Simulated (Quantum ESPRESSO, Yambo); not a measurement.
A series of runs on SnSe (puckered monolayer (GeS type)).

The cell holds 4 atoms: 2 Sn and 2 Se. Its edges and angles: a = 4.381 Å, b = 4.296 Å, c = 14.000 Å, α = 90.0°, β = 90.0°, γ = 90.0°. Vacuum lies along c.

```xyz
4
Lattice="4.3808 0.0000 0.0000 0.0000 4.2957 0.0000 0.0000 0.0000 14.0000" Properties=species:S:1:pos:R:3
Sn    0.3226    0.0000    8.3681
Se    2.3059    2.1479    8.3552
Sn    2.5130    2.1479    5.6320
Se    0.1155    0.0000    5.6448
```

The structure was relaxed with PBE. The runs that relaxed it are not among those shown.

Binding of the lowest exciton below the direct gap on several meshes. Program: Yambo 5.3.0.

| run | 100 / in-plane k points | binding (eV) |
| --- | --- | --- |
| 12×12×1 | 0.6944 | 0.395 |
| 10×10×1 | 1 | 0.436 |
| 8×8×1 | 1.562 | 0.507 |
| 4×6×1 | 4.167 | 0.762 |

Question: Fit the values against 100 / in-plane k points by a straight line and predict the withheld run, 6×6×1 (100 / in-plane k points = 2.778). How good is the prediction?

Least squares: the means are x = 1.856 and y = 0.525 eV; Σ(x − x̄)(y − ȳ) = 0.7788 and Σ(x − x̄)² = 7.507, so the slope is 0.1037.

binding: 0.333 +0.1037 x eV, with an r.m.s. residual of 0.008 eV. It predicts 0.621 eV; the run gave 0.631 eV, a miss of +0.010 eV, 3 % of the range of the series. The prediction is good.

The intercept is a rough guide to the converged binding; the curve need not stay straight, and the window of bands is narrow.

Limits: not at the basis limit; no spin-orbit coupling.

Wall times in the study that this comes from, which may hold more runs than are used here (PBE, SnSe, 4 atoms, cutoff 104 Ry), on shared hosts:

| program | run | k-mesh | bands | hardware | wall time |
| --- | --- | --- | --- | --- | --- |
| Quantum ESPRESSO's pw.x | SCF | 8×8×1 | – | 8 MPI ranks of AMD EPYC 7R43 (Zen 3) | 2.4 min |
| Quantum ESPRESSO's pw.x | states at fixed density | 6×6×1 | 77 | 8 MPI ranks of AMD EPYC 7R43 (Zen 3) | 26 s |
| Quantum ESPRESSO's pw.x | states at fixed density | 8×8×1 | 77 | 8 MPI ranks of AMD EPYC 7R43 (Zen 3) | 48 s |
| Quantum ESPRESSO's pw.x | states at fixed density | 10×10×1 | 77 | 8 MPI ranks of AMD EPYC 7R43 (Zen 3) | 57 s |
| Quantum ESPRESSO's pw.x | states at fixed density | 12×12×1 | 77 | 8 MPI ranks of AMD EPYC 7R43 (Zen 3) | 82 s |

Each time is that of one step. Some steps read the files of earlier runs, which need not all be listed here.

[Paths, hosts, dates, memory and timing lines, banners, echoed tables and standing remarks are left out of the program output.]

[Logs are printed without paths, hosts, clocks, repeated set-up lines and the standing remarks that a program may print on its own settings, such as how far it seeks lower states.]

[Runs of the session that timed out or met a known fault of the program may be left out.]

[Hosts, paths, dates, database ids (printed as entryN), source tags and the programs' standing remarks are cut or masked in the printed files.]

[This study's Quantum ESPRESSO runs used version 7.5.]
